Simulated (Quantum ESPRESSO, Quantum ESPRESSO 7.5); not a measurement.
# Be(0001), 4 layers: test of the smearing

Wanted: the cheapest sound input for Be(0001), 4 layers, from a series that sets result against time.

Calculated with Quantum ESPRESSO 7.5; plane-wave DFT, PBE, GBRV ultrasoft pseudopotentials.

**1. The structure**

The cell holds 4 atoms: 4 Be. Its edges and angles: a = 2.290 Å, b = 2.290 Å, c = 21.383 Å, α = 90.0°, β = 90.0°, γ = 60.0°. It derives from Be. Vacuum lies along c.

**2. SCF with pw.x: mv smearing, 0.01 Ry**

The first run is the reference of the series.

c0.in reads:

```
&control
  prefix = 'c0'
  outdir = './out'
  pseudo_dir = './pseudo'
  calculation = 'scf'
  tprnfor = .true.
/
&system
  ibrav = 0
  nat = 4
  ntyp = 1
  ecutwfc = 40
  ecutrho = 200
  occupations = 'smearing'
  smearing = 'mv'
  degauss = 0.01
  assume_isolated = 'esm'
  esm_bc = 'bc1'
/
&electrons
  conv_thr = 1e-07
  mixing_beta = 0.4
  electron_maxstep = 120
  mixing_mode = 'local-TF'
/
ATOMIC_SPECIES
  Be  9.0122  be_pbe_v1.4.uspp.F.UPF
CELL_PARAMETERS angstrom
  2.29000000000000 0.00000000000000 0.00000000000000
  1.14500000000000 1.98319817466636 0.00000000000000
  0.00000000000000 0.00000000000000 21.38264500000000
ATOMIC_POSITIONS crystal
  Be  0.666666666700 0.666666666700 -0.125864807651
  Be  0.000000000000 0.000000000000 -0.041954935884
  Be  0.666666666700 0.666666666700 0.041954935884
  Be  0.000000000000 0.000000000000 0.125864807651
K_POINTS automatic
  18 18 1 0 0 0
```

Launch:

```console
> OMP_NUM_THREADS=1 mpirun -n 4 pw.x -nk 4 -in c0.in > c0.out
```

Log:

```text
Program PWSCF v.7.5 starts
[citation notice left out]

     Parallel version (MPI & OpenMP), running on       4 processor cores
     Number of MPI processes:                 4
     Threads/MPI process:                     1

     MPI processes distributed on     1 nodes
[...]
Current dimensions of program PWSCF are:
     Max number of different atomic species (ntypx) = 10
     Max number of k-points (npk) =  40000
     Max angular momentum in pseudopotentials (lmaxx) =  4
     Message from routine setup:
     using ibrav=0 with symmetry is DISCOURAGED, use correct ibrav instead

     K-points division:     npool     =       4
     Subspace diagonalization in iterative solution of the eigenvalue problem:
     a serial algorithm will be used

     G-vector sticks info
     --------------------
     sticks:   dense  smooth     PW     G-vecs:    dense   smooth      PW
     Sum         253     199     73                31321    22297    4463

     Using Slab Decomposition

     bravais-lattice index     =            0
     lattice parameter (alat)  =       4.3275  a.u.
     unit-cell volume          =     655.3294 (a.u.)^3
     number of atoms/cell      =            4
     number of atomic types    =            1
     number of electrons       =        16.00
     number of Kohn-Sham states=           12
     kinetic-energy cutoff     =      40.0000  Ry
     charge density cutoff     =     200.0000  Ry
     scf convergence threshold =      1.0E-07
     mixing beta               =       0.4000
     number of iterations used =            8  local-TF  mixing
     Exchange-correlation=  SLA  PW   PBX  PBC
                           (   1   4   3   4   0   0   0)

     Effective Screening Medium Method
     =================================
     Boundary Conditions: Vacuum-Slab-Vacuum
     total charge in unit cell        =   0.0000
     grid points for fit at edges     =        4

     celldm(1)=   4.327473  celldm(2)=   0.000000  celldm(3)=   0.000000
     celldm(4)=   0.000000  celldm(5)=   0.000000  celldm(6)=   0.000000

     crystal axes: (cart. coord. in units of alat)
               a(1) = (   1.000000   0.000000   0.000000 )
               a(2) = (   0.500000   0.866025   0.000000 )
               a(3) = (   0.000000   0.000000   9.337400 )

     reciprocal axes: (cart. coord. in units 2 pi/alat)
               b(1) = (  1.000000 -0.577350  0.000000 )
               b(2) = (  0.000000  1.154701  0.000000 )
               b(3) = (  0.000000  0.000000  0.107096 )

     PseudoPot. # 1 for Be read from file:
     ./pseudo/be_pbe_v1.4.uspp.F.UPF
     Pseudo is Ultrasoft, Zval =  4.0
     Generated by new atomic code, or converted to UPF format
     Using radial grid of  769 points,  6 beta functions with:
                l(1) =   0
                l(2) =   0
                l(3) =   0
                l(4) =   1
                l(5) =   1
                l(6) =   2
     Q(r) pseudized with 10 coefficients,  rinner =    1.000   1.000   1.000
                                                       1.000   1.000

     atomic species   valence    mass     pseudopotential
     Be                4.00     9.01220     Be( 1.00)

     12 Sym. Ops., with inversion, found ( 6 have fractional translation)

   Cartesian axes

     site n.     atom                  positions (alat units)
         1        Be     tau(   1) = (   1.0000000   0.5773503  -1.1752500  )
         2        Be     tau(   2) = (   0.0000000   0.0000000  -0.3917500  )
         3        Be     tau(   3) = (   1.0000000   0.5773503   0.3917500  )
         4        Be     tau(   4) = (   0.0000000   0.0000000   1.1752500  )

     number of k points=    37  Marzari-Vanderbilt smearing, width (Ry)=  0.0100
                       cart. coord. in units 2pi/alat
        k(    1) = (   0.0000000   0.0000000   0.0000000), wk =   0.0061728
        k(    2) = (   0.0000000   0.0641500   0.0000000), wk =   0.0370370
        k(    3) = (   0.0000000   0.1283001   0.0000000), wk =   0.0370370
        k(    4) = (   0.0000000   0.1924501   0.0000000), wk =   0.0370370
        k(    5) = (   0.0000000   0.2566001   0.0000000), wk =   0.0370370
        k(    6) = (   0.0000000   0.3207501   0.0000000), wk =   0.0370370
        k(    7) = (   0.0000000   0.3849002   0.0000000), wk =   0.0370370
        k(    8) = (   0.0000000   0.4490502   0.0000000), wk =   0.0370370
        k(    9) = (   0.0000000   0.5132002   0.0000000), wk =   0.0370370
        k(   10) = (   0.0000000  -0.5773503   0.0000000), wk =   0.0185185
[...]
k(   37) = (   0.3333333  -0.5773503   0.0000000), wk =   0.0123457

     Dense  grid:    31321 G-vectors     FFT dimensions: (  24,  24, 192)

     Smooth grid:    22297 G-vectors     FFT dimensions: (  18,  18, 180)

     Estimated max dynamical RAM per process >      45.50 MB

     Estimated total dynamical RAM >     159.05 MB

     Initial potential from superposition of free atoms

     starting charge      15.9994, renormalised to      16.0000

     negative rho (up, down):  6.832E-05 0.000E+00
     Starting wfcs are   20 randomized atomic wfcs

     total cpu time spent up to now is        1.9 secs

     per-process dynamical memory:    31.4 Mb

     Self-consistent Calculation

     iteration #  1     ecut=    40.00 Ry     beta= 0.40
     Davidson diagonalization with overlap
     ethr =  1.00E-02,  avg # of iterations =  4.6

     negative rho (up, down):  3.059E-06 0.000E+00

     total cpu time spent up to now is        2.3 secs

     total energy              =    -112.86808673 Ry
     estimated scf accuracy    <       0.21467636 Ry

     iteration #  2     ecut=    40.00 Ry     beta= 0.40
[...]
negative rho (up, down):  2.245E-07 0.000E+00

[...]
total energy              =    -112.90503503 Ry
     estimated scf accuracy    <       0.16001972 Ry

     iteration #  3     ecut=    40.00 Ry     beta= 0.40
[...]
negative rho (up, down):  1.916E-08 0.000E+00

[...]
total energy              =    -112.90079496 Ry
     estimated scf accuracy    <       0.05344162 Ry

     iteration #  4     ecut=    40.00 Ry     beta= 0.40
[...]
c_bands:  1 eigenvalues not converged
[...]
total energy              =    -112.90850025 Ry
     estimated scf accuracy    <       0.00952627 Ry

     iteration #  5     ecut=    40.00 Ry     beta= 0.40
[...]
c_bands:  1 eigenvalues not converged
     c_bands:  1 eigenvalues not converged
[...]
total energy              =    -112.91252595 Ry
     estimated scf accuracy    <       0.01141507 Ry

     iteration #  6     ecut=    40.00 Ry     beta= 0.40
[...]
negative rho (up, down):  1.261E-04 0.000E+00

[...]
total energy              =    -112.91102858 Ry
     estimated scf accuracy    <       0.00993499 Ry

     iteration #  7     ecut=    40.00 Ry     beta= 0.40
[...]
negative rho (up, down):  1.464E-03 0.000E+00

[...]
total energy              =    -112.91073788 Ry
     estimated scf accuracy    <       0.00387718 Ry

     iteration #  8     ecut=    40.00 Ry     beta= 0.40
[...]
c_bands:  1 eigenvalues not converged
     c_bands:  1 eigenvalues not converged
     c_bands:  1 eigenvalues not converged
     c_bands:  1 eigenvalues not converged
     c_bands:  1 eigenvalues not converged
     c_bands:  1 eigenvalues not converged
     c_bands:  1 eigenvalues not converged
[...]
negative rho (up, down):  9.163E-03 0.000E+00

[...]
total energy              =    -112.91031051 Ry
     estimated scf accuracy    <       0.00219518 Ry

     iteration #  9     ecut=    40.00 Ry     beta= 0.40
[...]
c_bands:  1 eigenvalues not converged
     c_bands:  1 eigenvalues not converged
     c_bands:  1 eigenvalues not converged
     c_bands:  1 eigenvalues not converged
     c_bands:  1 eigenvalues not converged
     c_bands:  2 eigenvalues not converged
     c_bands:  1 eigenvalues not converged
[...]
negative rho (up, down):  2.549E-03 0.000E+00

[...]
total energy              =    -112.90956573 Ry
     estimated scf accuracy    <       0.00021111 Ry

     iteration # 10     ecut=    40.00 Ry     beta= 0.40
[...]
c_bands:  1 eigenvalues not converged
     c_bands:  1 eigenvalues not converged
     c_bands:  1 eigenvalues not converged
     c_bands:  1 eigenvalues not converged
     c_bands:  1 eigenvalues not converged
     c_bands:  2 eigenvalues not converged
     c_bands:  1 eigenvalues not converged
     c_bands:  1 eigenvalues not converged
     c_bands:  1 eigenvalues not converged
[...]
negative rho (up, down):  1.074E-03 0.000E+00

[...]
total energy              =    -112.90917300 Ry
     estimated scf accuracy    <       0.00023188 Ry

     iteration # 11     ecut=    40.00 Ry     beta= 0.40
[...]
c_bands:  1 eigenvalues not converged
[...]
negative rho (up, down):  6.020E-04 0.000E+00

[...]
total energy              =    -112.90900339 Ry
     estimated scf accuracy    <       0.00002550 Ry

     iteration # 12     ecut=    40.00 Ry     beta= 0.40
[...]
negative rho (up, down):  3.405E-04 0.000E+00

[...]
total energy              =    -112.90899535 Ry
     estimated scf accuracy    <       0.00000370 Ry

     iteration # 13     ecut=    40.00 Ry     beta= 0.40
[...]
c_bands:  1 eigenvalues not converged
     c_bands:  1 eigenvalues not converged
     c_bands:  2 eigenvalues not converged
[...]
negative rho (up, down):  8.699E-05 0.000E+00

[...]
total energy              =    -112.90889515 Ry
     estimated scf accuracy    <       0.00000061 Ry

     iteration # 14     ecut=    40.00 Ry     beta= 0.40
[...]
c_bands:  1 eigenvalues not converged
     c_bands:  1 eigenvalues not converged
     c_bands:  1 eigenvalues not converged
[...]
negative rho (up, down):  6.687E-05 0.000E+00

[...]
End of self-consistent calculation

          k = 0.0000 0.0000 0.0000 (  2859 PWs)   bands (ev):

  -104.5117-104.5115-104.4631-104.4504 -15.2832 -13.8675 -11.7064  -8.3893
    -7.2576  -1.5269  -0.6311   0.2914

          k = 0.0000 0.0642 0.0000 (  2875 PWs)   bands (ev):

  -104.5114-104.5112-104.4627-104.4503 -15.1956 -13.7789 -11.6152  -8.2987
    -7.1472  -1.4540  -0.5114   0.3919

          k = 0.0000 0.1283 0.0000 (  2863 PWs)   bands (ev):

  -104.5102-104.5101-104.4614-104.4496 -14.9326 -13.5133 -11.3425  -8.0296
    -6.8165  -1.2433  -0.1828   0.6966

          k = 0.0000 0.1925 0.0000 (  2833 PWs)   bands (ev):

  -104.5084-104.5083-104.4593-104.4485 -14.4943 -13.0720 -10.8918  -7.5913
    -6.2669  -0.9259   0.3684   1.2061

          k = 0.0000 0.2566 0.0000 (  2805 PWs)   bands (ev):

  -104.5063-104.5062-104.4568-104.4471 -13.8813 -12.4574 -10.2705  -7.0060
    -5.5019  -0.5950   1.1170   1.9009

          k = 0.0000 0.3208 0.0000 (  2806 PWs)   bands (ev):

  -104.5042-104.5041-104.4543-104.4458 -13.0959 -11.6755  -9.4946  -6.3301
    -4.5302  -0.5591   1.7127   2.4736

[...]
the Fermi energy is    -5.3413 ev

!    total energy              =    -112.90888770 Ry
     estimated scf accuracy    <       0.00000001 Ry
     smearing contrib. (-TS)   =       0.00007135 Ry
     internal energy E=F+TS    =    -112.90895905 Ry

     The total energy is F=E-TS. E is the sum of the following terms:
     one-electron contribution =     821.03766662 Ry
     hartree contribution      =    -430.87324262 Ry
     xc contribution           =     -20.19558035 Ry
     ewald contribution        =    -482.87780270 Ry

     convergence has been achieved in  14 iterations

     Forces acting on atoms (cartesian axes, Ry/au):

     atom    1 type  1   force =     0.00000000    0.00000000   -0.00602337
     atom    2 type  1   force =     0.00000000   -0.00000000    0.00355599
     atom    3 type  1   force =     0.00000000    0.00000000   -0.00355599
     atom    4 type  1   force =     0.00000000    0.00000000    0.00602337

     Total force =     0.009892     Total SCF correction =     0.000166

[...]
=------------------------------------------------------------------------------=
   JOB DONE.
=------------------------------------------------------------------------------=
[...]
```

The job ended after 8.9 s (4 MPI ranks of AMD EPYC 9R45, shared host; peak memory 0.34 GiB).

Numbers from this step:

| Quantity | Value |
| --- | --- |
| free energy | -1536.2037 eV |
| Fermi energy | -5.341 eV |
| vacuum line at the lower end of the cell, over the Fermi level | 5.341 eV |
| vacuum line at the upper end of the cell, over the Fermi level | 5.341 eV |

The potential energy, planar mean oscillates, so the rows of the table below give means over windows of 1 Å about each position, cut where the curve ends. Its maxima inside the range that stand out by 2 % of the span (Å: eV): -1.8: -1.06, 0.0: -1.16, 1.8: -1.06. Its minima: -2.7: -7.09, -0.9: -7.38, 0.9: -7.38, 2.7: -7.09.

Electrostatic potential energy of an electron; zero at the Fermi level. Potential energy, planar mean against z; means over each step:

z (Å), potential energy, planar mean (eV) and a bar from the least value:
```
      -10       5.34 ##############################
       -9       5.34 ##############################
       -8       5.34 ##############################
       -7       5.34 ##############################
       -6       5.33 ##############################
       -5       5.21 ##############################
       -4       3.56 ##########################
       -3      -4.99 ####
       -2      -3.33 ########
       -1      -6.52 
        0      -3.06 #########
        1      -6.52 
        2      -3.33 ########
        3      -4.99 ####
        4       3.56 ##########################
        5       5.21 ##############################
        6       5.33 ##############################
        7       5.34 ##############################
        8       5.34 ##############################
        9       5.34 ##############################
       10       5.34 ##############################
```

The program's own clock; routines nest. Time by routine:

| routine | wall time (s) | calls |
| --- | --- | --- |
| PWSCF | 8.2 | 1 |
| electrons | 6.2 | 1 |
| c_bands | 4.45 | 14 |
| cegterg | 3.6 | 140 |
| h_psi | 3.2 | 1491 |
| fftw | 2.77 | 14132 |
| vloc_psi | 2.71 | 1491 |
| init_run | 1.9 | 1 |
| ffts | 1.02 | 1610 |
| hinit0 | 0.78 | 1 |
| mix_rho | 0.76 | 14 |
| fft | 0.62 | 195 |
| potinit | 0.61 | 1 |
| interpolate | 0.59 | 15 |

The vacuum levels are read from the outermost 0.7 Å of the cell on either side.

The run needed 14 iterations to bring the estimated error under 1e-07 Ry; the largest force on any atom, held or free, is 0.15 eV/Å.

Inside the slab this potential holds the local part of the pseudopotentials, which can be repulsive at the nuclei; only its value in the vacuum has a meaning of its own.

**3. Self-consistent run: mv smearing, 0.02 Ry**

c1.in, as its differences from the input of step 2:

```diff
@@ -1,3 +1,3 @@
 &control
-  prefix = 'c0'
+  prefix = 'c1'
   outdir = './out'
@@ -15,3 +15,3 @@
   smearing = 'mv'
-  degauss = 0.01
+  degauss = 0.02
   assume_isolated = 'esm'
```

Launch:

```console
> OMP_NUM_THREADS=1 mpirun -n 4 pw.x -nk 4 -in c1.in > c1.out
```

Log:

```text
[banner, memory and clock lines left out]
Program PWSCF v.7.5 starts
[...]
Message from routine setup:
[...]
number of electrons       =        16.00
     number of Kohn-Sham states=           12
     kinetic-energy cutoff     =      40.0000  Ry
     charge density cutoff     =     200.0000  Ry
[...]
number of k points=    37  Marzari-Vanderbilt smearing, width (Ry)=  0.0200
[...]
Dense  grid:    31321 G-vectors     FFT dimensions: (  24,  24, 192)
[...]
negative rho (up, down):  6.832E-05 0.000E+00
     Starting wfcs are   20 randomized atomic wfcs
[...]
negative rho (up, down):  3.027E-06 0.000E+00
[...]
estimated scf accuracy    <       0.21564861 Ry
[...]
negative rho (up, down):  2.375E-07 0.000E+00
[...]
estimated scf accuracy    <       0.16163041 Ry
[...]
estimated scf accuracy    <       0.05125157 Ry
[...]
estimated scf accuracy    <       0.00988339 Ry
[...]
estimated scf accuracy    <       0.00860921 Ry
[...]
negative rho (up, down):  2.109E-05 0.000E+00
[...]
estimated scf accuracy    <       0.00646233 Ry
[...]
negative rho (up, down):  4.734E-03 0.000E+00
[...]
estimated scf accuracy    <       0.00233422 Ry
[...]
negative rho (up, down):  7.922E-03 0.000E+00
[...]
estimated scf accuracy    <       0.00237675 Ry
[...]
negative rho (up, down):  3.223E-03 0.000E+00
[...]
estimated scf accuracy    <       0.00071635 Ry
[...]
negative rho (up, down):  1.479E-03 0.000E+00
[...]
estimated scf accuracy    <       0.00017923 Ry
[...]
negative rho (up, down):  6.636E-04 0.000E+00
[...]
estimated scf accuracy    <       0.00005313 Ry
[...]
negative rho (up, down):  2.451E-04 0.000E+00
[...]
estimated scf accuracy    <       0.00000453 Ry
[...]
negative rho (up, down):  8.188E-05 0.000E+00
[...]
estimated scf accuracy    <       0.00000080 Ry
[...]
negative rho (up, down):  6.698E-05 0.000E+00
[...]
estimated scf accuracy    <       0.00000103 Ry
[...]
negative rho (up, down):  6.679E-05 0.000E+00
[...]
the Fermi energy is    -5.2999 ev
!    total energy              =    -112.90888920 Ry
     estimated scf accuracy    <       0.00000006 Ry
     smearing contrib. (-TS)   =      -0.00003953 Ry
     internal energy E=F+TS    =    -112.90884967 Ry
[...]
one-electron contribution =     821.04819906 Ry
     hartree contribution      =    -430.88391478 Ry
     xc contribution           =     -20.19533126 Ry
     ewald contribution        =    -482.87780270 Ry
     convergence has been achieved in  15 iterations
[...]
Total force =     0.009272     Total SCF correction =     0.000475
[...]
```

Run time: 9.2 s. Hardware: 4 MPI ranks; peak memory 0.34 GiB; 36 s of CPU time.

Numbers from this step:

| Quantity | Value |
| --- | --- |
| Fermi energy | -5.300 eV |
| vacuum line at the lower end of the cell, over the Fermi level | 5.300 eV |
| vacuum line at the upper end of the cell, over the Fermi level | 5.300 eV |

The program's own clock; routines nest. Time by routine:

| routine | wall time (s) | calls |
| --- | --- | --- |
| PWSCF | 8.55 | 1 |
| electrons | 6.54 | 1 |
| c_bands | 4.64 | 15 |
| cegterg | 3.79 | 150 |
| h_psi | 3.32 | 1629 |
| fftw | 2.87 | 14812 |
| vloc_psi | 2.78 | 1629 |
| init_run | 1.9 | 1 |
| ffts | 1.04 | 1731 |
| hinit0 | 0.79 | 1 |
| mix_rho | 0.79 | 15 |
| sum_band | 0.64 | 15 |
| potinit | 0.62 | 1 |
| fft | 0.62 | 208 |

Counted from each run's own zero (the Fermi level), the vacuum level differs from the first run's by -41 meV.

[end of part 1 of 3]

[Logs are printed without paths, hosts, clocks, repeated set-up lines and the standing remarks that a program may print on its own settings, such as how far it seeks lower states.]

[Hosts, paths, dates, database ids (printed as entryN), source tags and the programs' standing remarks are cut or masked in the printed files.]

[Maps of the electrostatic potential energy from the unnamed code leave out the sawtooth potential of an applied field or a dipole correction, so their vacuum need not be flat; planar profiles and work functions include it.]
